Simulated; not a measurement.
# Quasiparticle gap of WSO (2H monolayer (Janus))

Wanted: the gap of WSO (2H monolayer (Janus)) with a many-body correction, and the time that it takes.

Calculated with the unnamed code; HSE06, then G0W0 on it, plane waves, PAW.

### Step 1. Starting point

The cell holds 3 atoms: 1 W, 1 O and 1 S. Cell: a = 3.005 Å, b = 3.005 Å, c = 28.800 Å, α = 90.0°, β = 90.0°, γ = 120.0°. Vacuum lies along c.

The structure was relaxed with PBE. The runs that relaxed it are not among those shown. Spin-orbit coupling is left out unless a step names it. The Coulomb interaction is cut off across the vacuum.

The logs state that the PAW files were generated under PBE.

### Step 2. The starting point: HSE06

HSE06 mixes in a quarter of exact exchange at short range.

This step: DFT, HSE06, plane waves, PAW; PAW set soft_1.

File input.yaml:

```yaml
crystal:
  lattice:
    - [3.0054232082, 0.0, 0.0]
    - [-1.5027116041, 2.6027728474, 0.0]
    - [0.0, 0.0, 28.8]
  atoms:
    - { symbol: W, position: [0.3333333333, 0.6666666667, 0.5081420806] }
    - { symbol: O, position: [0.6666666667, 0.3333333333, 0.5486219072] }
    - { symbol: S, position: [0.6666666667, 0.3333333333, 0.4513780928] }
  periodic: [true, true, false]
kpoints:
  mp_grid: { grid: [6, 6, 1] }
  band_path:
    path:
      - [0.0, 0.0, 0.0]
      - [0.5, 0.0, 0.0]
      - [0.3333333333, 0.3333333333, 0.0]
      - [0.05, 0.0, 0.0]
    npoints: 1
hamiltonian:
  xc: hse06
  pseudopotentials: { kind: paw, paw: { folder: soft_1 } }
scf:
  occupations: { method: fixed }
  n_extra_bands: 5
  convergence: { dr2_threshold: 1.0e-10 }
output:
  eigenvalues: true
  write_density: true
  write_potential: true
  elf: true
  volumetric_format: npy
```

On the command line:

```bash
dft run input.yaml --threads 4 --pin off --max-ram 17510MiB --backend cpu --events-out ev --progress --plain --runs-dir out
```

Numbers of over 12 decimals in the logs are rounded to 6 here.

What it wrote:

```text
scf.n_extra_bands = 5 over 13 filled bands (N_el = 26.0): the run solves 18 bands
Engine: dft, x86_64-unknown-linux-gnu
Pseudopotentials: kind: paw
Pseudopotential: W, paw, valence charge 14, recommended cutoff 420 eV (normal), soft_1/W.paw
Pseudopotential: O, paw, valence charge 6, recommended cutoff 420 eV (normal), soft_1/O.paw
Pseudopotential: S, paw, valence charge 6, recommended cutoff 420 eV (normal), soft_1/S.paw
Functional definition: HSE06
  parameter a = 0.25
  parameter omega = 0.11/bohr
  exchange = pbe_x - a*pbe_x_sr(omega) + a*exact_x_sr(omega)
  correlation = pbe_c
davidson cushion auto → on  (no smearing: the cushion is to keep the highest requested band from converging to the state above it; pin scf.eigensolver.cushion to override)
Crystal: 3 atoms, lattice volume = 225.286 Å³
Basis set: ecut = 420 eV, 4249 PW (Γ)
Bands: 18, of which v1, the nominal top of the filled ones, is band 13 counted from 1 (12 counted from 0)
Symmetry: 6 space group operations
Space group: P3m1 (ITA 156), of the structure as read, at distance tolerance 6.1e-5 Å
k-points: 7 of 36 (time reversal used)
Non-local potential: W, projectors of the file, l = 0: 3, l = 1: 2, l = 2: 2, l = 3: 1
Non-local potential: O, projectors of the file, l = 0: 2, l = 1: 2, l = 2: 1
Non-local potential: S, projectors of the file, l = 0: 2, l = 1: 2, l = 2: 1
PAW form: soft (Blöchl's): semilocal exchange-correlation on the pseudo side does not see the compensation charge
PAW frozen core: W, regenerated for the run's functional, and the local potential with it (the file was generated under x = pbe(κ = 0.804, μ = 0.219515), c = pbe(β = 0.066725))
PAW frozen core: O, regenerated for the run's functional, and the local potential with it (the file was generated under x = pbe(κ = 0.804, μ = 0.219515), c = pbe(β = 0.066725))
PAW frozen core: S, regenerated for the run's functional, and the local potential with it (the file was generated under x = pbe(κ = 0.804, μ = 0.219515), c = pbe(β = 0.066725))
PAW one-centre angular grid: W, 590 points (default); XC on 64 Gauss nodes
PAW one-centre angular grid: O, 110 points (default); XC on 96 Gauss nodes
PAW one-centre angular grid: S, 110 points (default); XC on 64 Gauss nodes
Initial density: superposition of atomic densities (neutral atoms: chi_scale 0, normalization atom)
Initial wavefunctions: pseudopotential atomic-orbital guess
Functional: x = pbe(κ = 0.804, μ = 0.219515), c = pbe(β = 0.066725), warm-up for x = pbe(κ = 0.804, μ = 0.219515) + 0.25 (exact − pbe) at short range (hse, ω = 0.207870 Å⁻¹), c = pbe(β = 0.066725); HSE06 as pw.x's `hse` composes it (authors' and Libxc's form: `xc: wpbeh`)
iter 1 solved again at ethr=2.86e-2 eV; its pass at ethr=1.00e-1 eV (dr2=7.44e0 eV) is discarded
SCF iter   1: F=—  HF=-11858.441401 eV  |F-HF|=—  |Δ(HF+E_count)|=         —  Δρ=5.24e-2  dr2=7.40e0  ethr=2.86e-2  ⟨swp⟩=2.1  Hψ=675  notcnv=0
preconditioner: auto → none  [insulator: Δε(μ)=2.206 eV  Ē_g=11.789 eV  n_scr=16 (ndim 8)  ℏωp=10.5 eV  f_vac=0.775]
SCF iter   2: F=—  HF=-11860.321494 eV  |F-HF|=—  |Δ(HF+E_count)|=    1.88e0  Δρ=8.86e-2  dr2=4.25e1  ethr=2.84e-2  ⟨swp⟩=5.1  Hψ=371  notcnv=0  defer=5  recentre
SCF iter   3: F=—  HF=-11857.550059 eV  |F-HF|=—  |Δ(HF+E_count)|=    2.77e0  Δρ=2.92e-2  dr2=5.84e0  ethr=2.84e-2  ⟨swp⟩=4.3  Hψ=376  notcnv=0  defer=1
iter 4 solved again at ethr=1.70e-3 eV; its pass at ethr=2.25e-2 eV (dr2=4.42e-1 eV) is discarded
SCF iter   4: F=—  HF=-11856.850753 eV  |F-HF|=—  |Δ(HF+E_count)|=   6.99e-1  Δρ=1.32e-2  dr2=4.36e-1  ethr=1.70e-3  ⟨swp⟩=3.3  Hψ=584  notcnv=0  defer=4
SCF iter   5: F=—  HF=-11856.784679 eV  |F-HF|=—  |Δ(HF+E_count)|=   6.61e-2  Δρ=7.77e-3  dr2=4.74e-2  ethr=1.68e-3  ⟨swp⟩=3.4  Hψ=310  notcnv=0
SCF iter   6: F=—  HF=-11856.780325 eV  |F-HF|=—  |Δ(HF+E_count)|=   4.35e-3  Δρ=8.03e-4  dr2=5.35e-3  ethr=1.82e-4  ⟨swp⟩=3.7  Hψ=350  notcnv=0  defer=1
SCF iter   7: F=—  HF=-11856.779784 eV  |F-HF|=—  |Δ(HF+E_count)|=   5.40e-4  Δρ=5.08e-4  dr2=1.39e-3  ethr=2.06e-5  ⟨swp⟩=3.1  Hψ=289  notcnv=0  defer=2
SCF iter   8: F=-11856.779597 eV  HF=-11856.779634 eV  |F-HF|=3.65e-5  |Δ(HF+E_count)|=   1.51e-4  Δρ=1.11e-4  dr2=4.45e-5  ethr=5.35e-6  ⟨swp⟩=3.3  Hψ=309  notcnv=0  defer=2
SCF 1 stopped early in 8 iterations: F = -11856.779597 eV  dr2 = 4.45e-5
  greatest PAW one-centre occupation: 0.999 electrons in one spin orbital (limit 2), on the W atom at site 0 (counted from 0), in its partial waves of l = 0
Initial density: handed on by an earlier stage of this run
Initial wavefunctions: those handed on with the density
Functional: x = pbe(κ = 0.804, μ = 0.219515) + 0.25 (exact − pbe) at short range (hse, ω = 0.207870 Å⁻¹), c = pbe(β = 0.066725); HSE06 as pw.x's `hse` composes it (authors' and Libxc's form: `xc: wpbeh`)
Exchange kernel: α = 0.2500, screened, ω = 0.2079 Å⁻¹, Wigner–Seitz truncation, v(0) = 1042.7412 eV·Å³, q-mesh 6×6×1, nearest image of the exchange supercell L = 18.03 Å, pair-density grid 15×15×135, without the augmentation charges, whose exchange is taken in its separable form by FFT convolution over the k-point mesh (sized by the pseudopotential files, 18×18×200 at the most), smooth part of the exact exchange by density-matrix convolution
Frozen-core exchange: fock
[...]
preconditioner: auto → none  [insulator: Δε(μ)=2.247 eV  Ē_g=12.483 eV  n_scr=16 (ndim 8)  ℏωp=10.5 eV  f_vac=0.784]
[...]
SCF iter   8: F=—  HF=-11857.797677 eV  |F-HF|=—  |Δ(HF+E_count)|=   2.96e-5  Δρ=9.20e-5  dr2=3.45e-5  ethr=6.30e-8  ⟨swp⟩=4.4  Hψ=366  notcnv=0  defer=5
SCF iter   9: F=-11857.797671 eV  HF=-11857.797671 eV  |F-HF|=5.05e-8  |Δ(HF+E_count)|=   5.62e-6  Δρ=2.49e-6  dr2=1.24e-6  ethr=6.30e-8  ⟨swp⟩=3.1  Hψ=330  notcnv=0
SCF 2 stopped early in 9 iterations: F = -11857.797671 eV  dr2 = 1.24e-6
  greatest PAW one-centre occupation: 1.000 electrons in one spin orbital (limit 2), on the W atom at site 0 (counted from 0), in its partial waves of l = 0
hybrid outer 1: dexx = +8.993e-3 eV, tail = 1.49e-5 eV
Exchange kernel: α = 0.2500, screened, ω = 0.2079 Å⁻¹, Wigner–Seitz truncation, v(0) = 1042.7412 eV·Å³, q-mesh 6×6×1, nearest image of the exchange supercell L = 18.03 Å, pair-density grid 15×15×135, without the augmentation charges, whose exchange is taken in its separable form by FFT convolution over the k-point mesh (sized by the pseudopotential files, 18×18×200 at the most), smooth part of the exact exchange by density-matrix convolution
Frozen-core exchange: fock
SCF iter   1: F=—  HF=-11857.797653 eV  |F-HF|=—  |Δ(HF+E_count)|=         —  Δρ=2.50e-5  dr2=1.07e-6  ethr=2.86e-7  ⟨swp⟩=3.6  Hψ=309  notcnv=0
preconditioner: auto → none  [insulator: Δε(μ)=2.139 eV  Ē_g=12.376 eV  n_scr=16 (ndim 8)  ℏωp=10.5 eV  f_vac=0.785]
SCF iter   2: F=—  HF=-11857.797653 eV  |F-HF|=—  |Δ(HF+E_count)|=   5.61e-8  Δρ=1.21e-5  dr2=1.77e-7  ethr=3.17e-9  ⟨swp⟩=4.7  Hψ=391  notcnv=0  defer=2
SCF iter   3: F=—  HF=-11857.797653 eV  |F-HF|=—  |Δ(HF+E_count)|=   2.45e-7  Δρ=4.95e-6  dr2=3.45e-7  ethr=5.24e-10  ⟨swp⟩=4.6  Hψ=403  notcnv=0  defer=3
SCF iter   4: F=—  HF=-11857.797653 eV  |F-HF|=—  |Δ(HF+E_count)|=   3.94e-8  Δρ=2.47e-6  dr2=7.93e-8  ethr=5.24e-10  ⟨swp⟩=4.3  Hψ=352  notcnv=0  defer=1
iter 5 solved again at ethr=1.64e-11 eV; its pass at ethr=2.82e-10 eV (dr2=4.27e-9 eV) is discarded
SCF iter   5: F=—  HF=-11857.797653 eV  |F-HF|=—  |Δ(HF+E_count)|=   8.96e-9  Δρ=5.20e-7  dr2=4.82e-9  ethr=1.64e-11  ⟨swp⟩=3.9  Hψ=618  notcnv=0
eigensolver tolerance schedule: the retry pair's looser diagonalisation over-reported the residual by 0.12 of it (diagonalisation noise at 0.13 of the residual, at the tolerance the schedule requests for it); recorded, not acted on — ethr = c·dr2/N_el stays at c = 1.0e-1
SCF iter   6: F=—  HF=-11857.797653 eV  |F-HF|=—  |Δ(HF+E_count)|=   5.63e-9  Δρ=8.23e-7  dr2=3.56e-9  ethr=1.47e-11  ⟨swp⟩=3.9  Hψ=369  notcnv=0  defer=6
SCF iter   7: F=-11857.797653 eV  HF=-11857.797653 eV  |F-HF|=0.00e0  |Δ(HF+E_count)|=  5.11e-10  Δρ=1.14e-7  dr2=5.35e-11  ethr=1.31e-11  ⟨swp⟩=3.7  Hψ=310  notcnv=0  defer=2
SCF 3 converged in 7 iterations: F = -11857.797653 eV  dr2 = 5.35e-11
hybrid outer 2: dexx = +3.296e-7 eV, tail = 6.77e-9 eV, Δε = 1.11e-3 eV (about 2.29e-5 eV left of the loop's levels)
NSCF: frozen V_eff on 4 k-points
WARN: The output density's exchange-correlation potential varies sharply where the density is thin. Do not read a vacuum level from v_tot or v_xc, or from such a field of the output density. On a cell that repeats whose density bears no net charge and no dipole along the vacuum's axis use v_es (v_loc + v_h of the components); under efield.dipole_correction with no amplitude use v_es + v_field, which holds any externa [...]
hybrid SCF converged: 2 outer / 16 inner (+8 warm-up), last move |dexx| = 3.30e-7 eV, tail = 6.77e-9 eV
Stability not checked: this state was not tested for a lower state beside it, because the functional holds exact exchange (a hybrid, or Hartree-Fock), whose exchange loop this test does not read (fock_operator; see scf.lower_state_search)
Free energy (F): -11857.797653 eV
Frozen-core exchange: fock
Harris-Foulkes:  -11857.797653 eV  (|F-HF|=0.00e0)
Internal energy: -11857.797653 eV  (E = F + TS)
E sigma→0 (E₀):  -11857.797653 eV
Fermi energy:    -6.146556 eV
--- Per-component energies (eV) ---
  E_band       = -707.382520
  E_kinetic    = 693.149221
  E_local      = -47810.642366  (includes V_loc(G=0)·N_el)
  E_nonlocal   = 61.232416
  E_hartree    = 23506.926572
  E_xc         = -341.375649
  E_vxc        = -322.306804  (∫ρ·V_xc dr)
  E_exx        = -70.958552  (= α·E_x^exact, valence–valence)
  E_paw        = -9363.197316  (= ΣΔE_a)
  E_vpaw       = -200.752147  (= ΣTr[D̂ρ^β])
  E_aug_tail   = 0.000880  (compensation charges beyond the density's cutoff)
  E_ewald      = 21470.110490
  E_core_change = -3.043347  (= ΣΔE_core)
  E_smearing   = -0.000000  (= −TS)
  E_closure    = 0.000000  (closes the sum)
  Σ components = -11857.797653   (vs F -11857.797653, Δ=1.82e-12)
--- Band table (eV; the first three rows and the last of 7) ---
  k-point 0: bands = [... 9 lower, -10.1304, -8.6100, -8.6100, -6.1466, -3.0255, -3.0255, -2.4412, -2.4412, ... 1 higher]
  k-point 1: bands = [... 9 lower, -10.4610, -9.3187, -8.9507, -6.8169, -3.3789, -3.1127, -2.6764, -1.7603, ... 1 higher]
  k-point 2: bands = [... 9 lower, -11.7934, -9.5950, -8.9725, -7.8925, -3.2996, -2.8920, -1.8995, -0.7444, ... 1 higher]
  k-point 6: bands = [... 9 lower, -11.9388, -10.9501, -9.8824, -7.1425, -4.0073, -2.1376, -1.2024, -0.3114, ... 1 higher]
  the weakly bound empty levels are not read free of the cell's end (exact_exchange)
```

The job ended after 26 s (4 threads of Intel Xeon 6975P-C (Granite Rapids), shared host; peak memory 2.5 GiB; 92 s of CPU time).

In the SCF lines HF is the Harris–Foulkes energy and dr2 the Hartree energy of the density residual, in eV; the loop may stop once dr2 is under the threshold and the program's other checks hold. Hψ counts applications of the Hamiltonian.

Numbers from this step:

```
gap                             : 2.139 eV
valence top at                  : Γ
conduction bottom at            : K
least direct gap                : 3.117 eV
cell height                     : 28.80 Å
thickness between outer atoms   : 2.801 Å
ionisation potential (top face) : 7.079 eV
electron affinity (top face)    : 4.940 eV
exact-exchange fraction         : 0.25
```

Over mesh and listed points the gap is 2.139 eV, from k = Γ to k = (0.333, 0.333, 0.000). The least direct gap found is 3.117 eV, at k = (0.050, 0.000, 0.000). The program's warnings for this run: metallic iterate; xc potential rough in thin density.

Valence density in the ca plane at fractional y = 0.333, with atoms of O and S within 0.2 Å of it. It is the smooth field of the valence electrons, not physical close to the nuclei.

Values in e/Å³, 5 rows by 16 columns, each cell a mean:
```
0.0 0.0 0.0 0.0 0.1 0.8 0.8 0.4 1.7 0.4 0.0 0.0 0.0 0.0 0.0 0.0
0.0 0.0 0.0 0.0 0.2 0.8 0.8 0.4 5.0 1.3 0.0 0.0 0.0 0.0 0.0 0.0
0.0 0.0 0.0 0.0 0.1 0.8 0.8 0.4 1.8 0.5 0.0 0.0 0.0 0.0 0.0 0.0
0.0 0.0 0.0 0.0 0.0 0.2 0.4 0.8 0.3 0.1 0.0 0.0 0.0 0.0 0.0 0.0
0.0 0.0 0.0 0.0 0.0 0.2 0.4 0.8 0.3 0.1 0.0 0.0 0.0 0.0 0.0 0.0
```
Columns run along c (16.0 Å, from fractional 0.25 to 0.81 of the cell), rows up along a (3.0 Å). Atoms in or near the plane, at fractional coordinates: O at (0.55, 0.67), S at (0.45, 0.67).

Electrostatic potential energy in the ca plane at fractional y = 0.333, with atoms of O and S within 0.2 Å of it. With pseudopotentials it is smooth inside the atoms' cores, unlike the true potential.

Ten even steps from '0' (-43 eV) to '9' (1 eV), each cell a mean:
```
99999999999999999863257767767999999999999999
99999999999999999710006777201699999999999999
99999999999999999600005787100599999999999999
99999999999999999720016777301799999999999999
99999999999999999864367666778999999999999999
99999999999999999988876434689999999999999999
99999999999999999998886323689999999999999999
99999999999999999988777545689999999999999999
```
Columns run along c (16.0 Å, from fractional 0.20 to 0.76 of the cell; values clipped at the 3rd and 97th percentile), rows up along a (3.0 Å). Atoms in or near the plane, at fractional coordinates: O at (0.55, 0.67), S at (0.45, 0.67).

(Part 1 of 2 ends here.)

[Paths, hosts, dates, memory and timing lines, banners, echoed tables and standing remarks are left out of the program output.]

[Logs are printed without paths, hosts, clocks, repeated set-up lines and the standing remarks that a program may print on its own settings, such as how far it seeks lower states.]

[Runs of the session that timed out or met a known fault of the program may be left out.]

[Cells called generated may have been cut or substituted from an entry of the Crystallography Open Database or the Materials Project.]

[Hosts, paths, dates, database ids (printed as entryN), source tags and the programs' standing remarks are cut or masked in the printed files.]
